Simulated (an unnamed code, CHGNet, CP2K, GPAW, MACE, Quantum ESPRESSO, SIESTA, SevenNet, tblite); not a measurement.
# Running random packing of Ge16S84 (at. %) (83 atoms) with GPAW

Aim: run random packing of Ge16S84 (at. %) (83 atoms) in GPAW and see how near its forces come to a plane-wave reference.

Calculated with GPAW 26.7.0; the method is named at each step.

**1. The starting structure**

The cell holds 83 atoms: 13 Ge and 70 S. Its edges and angles: a = 12.944 Å, b = 12.944 Å, c = 12.944 Å, α = 90.0°, β = 90.0°, γ = 90.0°. 83 atoms (13 Ge, 70 S) packed at random in a cube at 2.44 g/cm³ and pushed apart as soft spheres; a start for melting by ab initio MD, not an equilibrated structure. Then every atom was moved at random, 0.03 Å r.m.s. a Cartesian component.

The yardstick, on the same geometry:

```
method                 : Kohn-Sham DFT, PBE, SSSP efficiency 1.3.0 pseudopotentials, plane waves (Quantum ESPRESSO 7.5); sssp-pbe-1.3.0-efficiency, cutoffs 45/360 Ry, Γ point
r.m.s. force component : 0.8105 eV/Å
longest force          : 3.02 eV/Å
pressure               : -6.826 GPa
time                   : 17 min on 4 MPI ranks of Intel Xeon Platinum 8259CL at 2.50GHz (Skylake/Cascade Lake), shared host
CPU time               : 67 min
```

**2. PBE, LCAO dzp, h 0.2 Å**

Method: Kohn-Sham DFT, PBE, PAW, atomic orbitals (dzp).

The input, run.py:

```python
import numpy as np
from ase.io import read
from gpaw import GPAW, FermiDirac

atoms = read("structure.xyz")
atoms.calc = GPAW(
    mode="lcao",
    basis="dzp",
    h=0.2,
    xc="PBE",
    kpts={"size": (1, 1, 1), "gamma": True},
    occupations=FermiDirac(0.05),
    maxiter=200,
    symmetry={"point_group": False},
    txt="gpaw.txt",
)
energy = atoms.get_potential_energy(force_consistent=True)
forces = atoms.get_forces()
print(f"energy {energy:.6f} eV")
print("forces (eV/A)")
for i, (a, f) in enumerate(zip(atoms, forces)):
    print(f"{i:4d} {a.symbol:2s} {f[0]:10.5f} {f[1]:10.5f} {f[2]:10.5f}")
print(f"Fermi level {atoms.calc.get_fermi_level():.4f} eV")
for k in range(len(atoms.calc.get_ibz_k_points())):
    for s in range(atoms.calc.get_number_of_spins()):
        e = atoms.calc.get_eigenvalues(kpt=k, spin=s)
        n = np.searchsorted(e, atoms.calc.get_fermi_level())
        print(f"k {k} spin {s} levels about the Fermi level:", np.round(e[max(n - 6, 0):n], 4).tolist(), "|", np.round(e[n:n + 6], 4).tolist())
```

The input, structure.xyz:

```xyz
83
Lattice="12.94450 0.00000 0.00000 0.00000 12.94450 0.00000 0.00000 0.00000 12.94450" Properties=species:S:1:pos:R:3 pbc="T T T"
Ge 3.64427 1.13057 12.54969
Ge 2.06439 9.68961 10.71352
Ge 7.21954 1.44810 3.95105
Ge 7.39701 7.68424 7.49642
Ge 2.77388 4.55646 2.00963
Ge 12.02557 3.04532 3.86911
Ge 4.16036 4.56099 5.80587
Ge 10.76413 10.15561 8.29924
Ge 0.05255 0.55118 12.31980
Ge 5.67060 8.88303 9.62773
Ge 6.00754 1.98012 1.59657
Ge 1.42001 7.18523 7.18251
Ge 2.52987 11.92396 2.58657
S 10.61928 12.53105 4.76901
S 1.92821 0.64231 4.24955
S 12.64794 8.72162 6.21582
S 4.60488 2.54994 9.56508
S 1.78129 2.91329 9.86979
S 12.74231 7.61939 2.66773
S 12.60108 0.49021 9.07151
S 7.66586 6.48545 4.23091
S 7.90404 5.36472 10.73837
S 12.31501 10.94224 11.24437
S 11.68047 5.73532 11.57730
S 2.10905 0.46924 9.86345
S 5.20136 9.38735 4.08088
S 6.89372 7.25759 0.88372
S 8.61573 9.68805 9.51473
S 0.15287 5.70231 1.02197
S 1.27387 10.97952 12.81104
S 10.28363 6.68247 4.08671
S 6.98343 11.08761 2.20768
S 0.99504 1.94478 2.32431
S 9.70941 12.06039 0.72256
S 11.56850 1.87087 7.44179
S 7.00168 12.63810 8.89106
S 2.94565 9.00031 1.14391
S 4.28372 9.34813 11.78493
S 9.28418 8.25911 5.85998
S 5.92651 0.89097 10.96464
S 8.06404 4.21758 6.91573
S 4.75037 6.10424 9.65129
S 2.66903 5.05729 12.37947
S 4.04140 6.70163 4.54261
S 4.53498 6.80661 2.21726
S 3.95778 7.46017 7.06122
S 6.04379 4.23363 8.41121
S 9.24600 3.15936 3.95493
S 7.79479 11.31246 11.36475
S 2.60042 8.66116 5.28692
S 3.93396 10.53993 8.85973
S 11.61406 9.86449 2.47861
S 8.32914 8.04850 11.68474
S 5.33663 0.13799 5.26207
S 10.55184 7.82586 9.47952
S 2.57311 7.76424 9.37803
[... 23 atom lines left out ...]
S 0.09178 11.69497 4.59141
S 1.47943 3.16118 4.83205
S 9.74333 5.32174 12.83098
S 8.96277 10.37618 3.26344
```

The run is started by

```console
OMP_NUM_THREADS=1 python run.py > output.txt
```

The program printed:

```text
energy -255.598410 eV
forces (eV/A)
   0 Ge    1.12099    0.26479   -0.77418
   1 Ge   -0.21768    0.10051    0.29130
   2 Ge   -0.20347   -0.28097    0.67313
   3 Ge    0.25334    0.72937   -0.66648
   4 Ge    0.58709    0.56582   -0.90320
   5 Ge    0.19474   -0.39911   -1.34668
   6 Ge    0.06429   -0.80794   -0.54094
   7 Ge    0.15719   -0.83437    0.25517
   8 Ge   -1.01461   -0.29810   -0.43529
   9 Ge   -0.10311   -0.15993    0.10307
  10 Ge   -0.11816    0.59114   -0.57945
  11 Ge   -0.97727   -0.16369   -0.14632
  12 Ge    0.36248   -0.53879    0.28423
  13 S     1.54334    0.05443   -1.89755
  14 S     0.29938   -1.12733   -1.47990
  15 S     0.56525    1.01592    0.99873
  16 S     1.00767   -0.69263    0.10580
  17 S    -1.11764   -0.73011    0.92113
  18 S    -1.11904   -0.35645   -1.43823
  19 S    -0.34634    0.35557   -1.07299
  20 S     1.27749   -0.28989    0.18701
  21 S     0.64044    0.90994    0.86976
  22 S     1.15880    0.72561    0.81551
  23 S    -1.03839   -0.35744    0.15386
[...]
75 S    -1.34643    1.02893    0.26356
  76 S     0.65104    0.16883    0.35955
  77 S    -0.54773   -0.78126   -0.38352
  78 S     2.12191   -0.46630    0.67300
  79 S    -1.07462    0.41527    0.13006
  80 S    -0.32376    0.59110    1.42654
  81 S     0.45903   -0.57570   -0.93637
  82 S    -2.06278    0.80441   -1.64321
Fermi level 2.8998 eV
k 0 spin 0 levels about the Fermi level: [2.7633, 2.8133, 2.8241, 2.8291, 2.8533, 2.8699] | [2.9039, 2.957, 2.9697, 2.9936, 2.9985, 3.0196]
```

gpaw.txt:

```text
Input parameters:
  mode=LCAO(),
  basis={'default': 'dzp'},
  h=0.2,
  kpts=MonkhorstPack(size=(1, 1, 1), gamma=True),
  maxiter=200,
  occupations=Occupations(name='fermi-dirac', width=0.05, fixmagmom=False),
  symmetry=Symmetry(point_group=False),
  xc=XC(name='PBE')
Unit cell  # Å
| periodic |         x |         y |         z |   lengths |    angles |
|----------|-----------|-----------|-----------|-----------|-----------|
|      yes | 12.944500 |  0.000000 |  0.000000 | 12.944500 | 90.000000 |
|      yes |  0.000000 | 12.944500 |  0.000000 | 12.944500 | 90.000000 |
|      yes |  0.000000 |  0.000000 | 12.944500 | 12.944500 | 90.000000 |
Number of symmetries: 1
Symmetry operations  # r_c * U_cc + t_c -> r_c
|   | kind |            matrix            |
|---|------|------------------------------|
| 0 |  E   |  1, 0, 0,  0, 1, 0,  0, 0, 1 |
BZ-sampling:
  Number of BZ points: 1
  Number of IBZ points: 1
  Monkhorst-Pack size: [1, 1, 1]
  Monkhorst-Pack shift: [0, 0, 0]
[... lines left out ...]
  Fermi-Dirac:
[... lines left out ...]
    Stencil: 6*3+1=19 point O(h^6) finite-difference Laplacian
xc functional:
  name: PBE with 2 nearest neighbor stencil
interpolation: tri-quintic # 5. degree polynomial
convergence criteria:
- Maximum [total energy] change in last 3 cyles: 0.0005 eV / valence electron
- Maximum integral of absolute [dens]ity change: 0.0001 electrons / valence electron
- Maximum integral of absolute [eigenst]ate change: 4e-08 eV^2 / valence electron
maximum number of iterations: 200
SCF iterations
|iter     |      energy | eigst |  dens |
|---------|-------------|-------|-------|
|iter:   1| -268.841843 |      c|       |
|iter:   2| -263.446752 |      c| -1.02 |
|iter:   3| -271.183703 |      c| -1.09 |
|iter:   4| -261.404836 |      c| -1.05 |
[...]
|iter:   9| -255.496173 |      c| -1.76 |
|iter:  10| -255.433419 |      c| -1.89 |
|iter:  11| -255.393470c|      c| -1.97 |
|iter:  12| -255.332994c|      c| -2.04 |
|iter:  13| -255.333868c|      c| -2.18 |
[...]
|iter:  27| -255.259479c|      c| -3.88 |
|iter:  28| -255.259571c|      c| -3.90 |
|iter:  29| -255.259571c|      c| -4.14c|
Converged in 29 steps
Energy contributions relative to reference atoms: (reference = -1502302.684911)
Energy contributions:
  Kinetic:          51.613993
  Coulomb:        -107.958938
  Zero:              3.095615
  External:          0.000000
  Xc:             -201.671403
  Entropy:          -0.677677
  Spinorbit:         0.000000
  ----------------------------
  Free energy:    -255.598410
  Extrapolated:   -255.259571
dipole moment: (-23.188496, -77.334982, 61.477824)  # |e|*Ang
Fermi level: 2.900
Eigenvalues  # (at kpt = [0.000, 0.000, 0.000])
| band index |      eig [eV] | occ [0-2] |
|------------|---------------|-----------|
|          0 |       -12.614 |     2.000 |
|        ... |               |           |
|        228 |         2.718 |     1.948 |
|        229 |         2.759 |     1.886 |
[...]
|        243 |         3.079 |     0.054 |
|        ... |               |           |
|        287 |         4.665 |     0.000 |
Gap: 0.034 eV
Transition (v -> c):
  (s=0, k=0, n=235, [0.00, 0.00, 0.00]) -> (s=0, k=0, n=236, [0.00, 0.00, 0.00])
No difference between direct/indirect transitions
```

Banners, paths, timers and routine set-up lines are dropped from the logs unmarked, and long logs keep their key lines alone; longer cuts are marked.

Numbers from this run, and their distance from the reference:

```yaml
r_m_s_force_component: 0.7484 eV/Å
r_m_s_difference_of_force_components: 127.6 meV/Å
longest_difference_of_force_vectors: 402.9 meV/Å
force_difference_over_r_m_s_force: 15.74 %
slope_of_forces_against_the_reference_s: 0.914
correlation_of_force_components: 0.9898
```

Length of the force difference by element (eV/Å):

| element | atoms | mean | most |
| --- | --- | --- | --- |
| Ge | 13 | 0.20 | 0.34 |
| S | 70 | 0.21 | 0.40 |

Local excerpt of 9 atoms (numbers count through the whole input) about S83, which bears the longest force; x, y, z are measured from there.

| atom | x | y | z | distance (Å) | Fx | Fy | Fz (eV/Å) |
| --- | --- | --- | --- | --- | --- | --- | --- |
| S83 | 0.00 | 0.00 | 0.00 | 0.00 | -2.06 | 0.80 | -1.64 |
| S32 | -1.98 | 0.71 | -1.06 | 2.35 | 1.16 | -1.18 | 2.10 |
| S74 | 0.70 | -0.73 | -2.22 | 2.44 | 0.64 | -0.25 | 0.70 |
| S52 | 2.65 | -0.51 | -0.78 | 2.81 | 0.57 | -0.07 | 0.21 |
| S14 | 1.66 | 2.15 | 1.51 | 3.11 | 1.54 | 0.05 | -1.90 |
| S34 | 0.75 | 1.68 | -2.54 | 3.14 | 0.21 | 0.79 | -0.93 |
| S39 | 0.32 | -2.12 | 2.60 | 3.37 | 0.02 | -0.33 | -0.23 |
| S61 | -1.17 | 0.38 | 3.49 | 3.70 | 0.12 | -0.52 | 0.95 |
| S58 | 2.33 | 2.89 | -0.78 | 3.79 | -0.52 | -0.43 | 1.39 |

Atoms are counted from 1 here, from 0 in the log.

Forces lie 16 % from the reference's.

**3. PBE, LCAO szp(dzp), h 0.2 Å**

Method: Kohn-Sham DFT, PBE, PAW, atomic orbitals (szp(dzp)).

run.py: that of step 2 with these lines changed.

```diff
@@ -7,3 +7,3 @@
     mode="lcao",
-    basis="dzp",
+    basis="szp(dzp)",
     h=0.2,
```

structure.xyz is that of step 2.

The program printed:

```text
energy -245.167026 eV
forces (eV/A)
   0 Ge    0.97165    0.26793   -0.72456
   1 Ge   -0.37389    0.63552    0.00539
   2 Ge   -0.10263   -0.71340    0.92272
   3 Ge    0.07670    0.57216   -0.63655
   4 Ge    0.30949    0.56068   -0.76482
   5 Ge    0.03083   -0.34416   -1.37479
   6 Ge    0.03077   -1.00814   -0.41719
   7 Ge    0.43646   -0.67896    0.01217
   8 Ge   -0.98229   -0.32293   -0.30178
   9 Ge    0.03906   -0.06586   -0.00625
  10 Ge   -0.38458    0.60095   -0.73637
  11 Ge   -1.09105   -0.38758   -0.09148
[...]
78 S     2.00005   -0.55368    0.70580
  79 S    -1.12813    0.32340    0.07495
  80 S    -0.06580    0.85779    1.34993
  81 S    -0.03380   -0.60945   -0.67978
  82 S    -1.82358    0.84567   -1.11624
Fermi level 3.0615 eV
k 0 spin 0 levels about the Fermi level: [2.928, 2.983, 2.9833, 2.9914, 3.0176, 3.0347] | [3.0647, 3.1163, 3.1338, 3.1481, 3.1609, 3.1738]
```

gpaw.txt:

```text
Input parameters:
  mode=LCAO(),
  basis={'default': 'szp(dzp)'},
  h=0.2,
  kpts=MonkhorstPack(size=(1, 1, 1), gamma=True),
  maxiter=200,
  occupations=Occupations(name='fermi-dirac', width=0.05, fixmagmom=False),
  symmetry=Symmetry(point_group=False),
  xc=XC(name='PBE')
[... lines left out ...]
  Fermi-Dirac:
[... lines left out ...]
convergence criteria:
- Maximum [total energy] change in last 3 cyles: 0.0005 eV / valence electron
[... lines left out ...]
Converged in 29 steps
[... lines left out ...]
  Free energy:    -245.167026
[... lines left out ...]
Fermi level: 3.062
[... lines left out ...]
|          0 |       -12.505 |     2.000 |
|        ... |               |           |
|        228 |         2.879 |     1.949 |
|        229 |         2.919 |     1.891 |
[...]
|        243 |         3.237 |     0.059 |
|        ... |               |           |
|        287 |         4.811 |     0.000 |
Gap: 0.030 eV
Transition (v -> c):
  (s=0, k=0, n=235, [0.00, 0.00, 0.00]) -> (s=0, k=0, n=236, [0.00, 0.00, 0.00])
No difference between direct/indirect transitions
```

Numbers from this run, and their distance from the reference:

```yaml
r_m_s_force_component: 0.704 eV/Å
r_m_s_difference_of_force_components: 293.7 meV/Å
longest_difference_of_force_vectors: 1067 meV/Å
force_difference_over_r_m_s_force: 36.24 %
slope_of_forces_against_the_reference_s: 0.8116
correlation_of_force_components: 0.9343
```

This is a coarse setting, run to see what it loses.

Against the first run (16 %), the force difference from the reference is 36 %, with 747 basis functions against 1079: the smaller basis costs accuracy.

**4. PBE, LCAO dzp, h 0.2 Å, other mixer settings**

Method: Kohn-Sham DFT, PBE, PAW, atomic orbitals (dzp).

run.py: that of step 3 with these lines changed.

```diff
@@ -2,3 +2,3 @@
 from ase.io import read
-from gpaw import GPAW, FermiDirac
+from gpaw import GPAW, FermiDirac, Mixer
 
@@ -7,3 +7,3 @@
     mode="lcao",
-    basis="szp(dzp)",
+    basis="dzp",
     h=0.2,
@@ -12,2 +12,3 @@
     occupations=FermiDirac(0.05),
+    mixer=Mixer(0.1, 5, 50),
     maxiter=200,
```

structure.xyz is that of step 3.

The program printed:

```text
energy -255.598397 eV
forces (eV/A)
   0 Ge    1.11691    0.26664   -0.77154
   1 Ge   -0.21842    0.10138    0.29181
   2 Ge   -0.20208   -0.27929    0.67342
   3 Ge    0.25339    0.72511   -0.66385
   4 Ge    0.58396    0.56757   -0.90141
   5 Ge    0.19252   -0.39719   -1.34526
   6 Ge    0.06276   -0.80879   -0.53809
   7 Ge    0.16178   -0.83010    0.25435
   8 Ge   -1.01519   -0.29926   -0.43272
   9 Ge   -0.10153   -0.16012    0.10287
  10 Ge   -0.11832    0.59103   -0.58095
  11 Ge   -0.97681   -0.16880   -0.14654
[...]
78 S     2.12176   -0.46701    0.67295
  79 S    -1.07597    0.41462    0.13239
  80 S    -0.32120    0.58267    1.42283
  81 S     0.45653   -0.57966   -0.93948
  82 S    -2.05953    0.80238   -1.64179
Fermi level 2.8997 eV
k 0 spin 0 levels about the Fermi level: [2.7633, 2.8132, 2.8242, 2.8289, 2.8532, 2.8699] | [2.9037, 2.9569, 2.9694, 2.9935, 2.9985, 3.0196]
```

gpaw.txt:

```text
Input parameters:
  mode=LCAO(),
  basis={'default': 'dzp'},
  h=0.2,
  kpts=MonkhorstPack(size=(1, 1, 1), gamma=True),
  maxiter=200,
  mixer=Pulay(name='pulay', nmaxold=5, beta=0.1, weight=50, sigma=0.015, g_ss=None),
  occupations=Occupations(name='fermi-dirac', width=0.05, fixmagmom=False),
[... lines left out ...]
  Fermi-Dirac:
[... lines left out ...]
convergence criteria:
- Maximum [total energy] change in last 3 cyles: 0.0005 eV / valence electron
[... lines left out ...]
Converged in 44 steps
[... lines left out ...]
  Free energy:    -255.598397
[... lines left out ...]
Fermi level: 2.900
[... lines left out ...]
|          0 |       -12.614 |     2.000 |
|        ... |               |           |
|        228 |         2.718 |     1.949 |
|        229 |         2.759 |     1.886 |
[...]
|        243 |         3.079 |     0.054 |
|        ... |               |           |
|        287 |         4.665 |     0.000 |
Gap: 0.034 eV
Transition (v -> c):
  (s=0, k=0, n=235, [0.00, 0.00, 0.00]) -> (s=0, k=0, n=236, [0.00, 0.00, 0.00])
No difference between direct/indirect transitions
```

Compared with the plane-wave run:

```yaml
r_m_s_force_component: 0.7477 eV/Å
r_m_s_difference_of_force_components: 127.5 meV/Å
longest_difference_of_force_vectors: 398.5 meV/Å
force_difference_over_r_m_s_force: 15.73 %
slope_of_forces_against_the_reference_s: 0.9132
correlation_of_force_components: 0.9899
energy_less_the_same_level_run_s: 0.0002 meV/atom
r_m_s_force_difference_from_the_same_level_run: 2.893 meV/Å
```

Against the first run (16 %), the force difference from the reference is 16 % (44 SCF steps against 29): another solver or mixer reaches the same state.

[end of part 1 of 2]

[Also dropped from logs without a mark: logging warnings of Python, and SIESTA's first energy breakdown and zero terms.]

[Logs are printed without paths, hosts, clocks, repeated set-up lines and the standing remarks that a program may print on its own settings, such as how far it seeks lower states.]

[Hosts, paths, dates, database ids (printed as entryN), source tags and the programs' standing remarks are cut or masked in the printed files.]
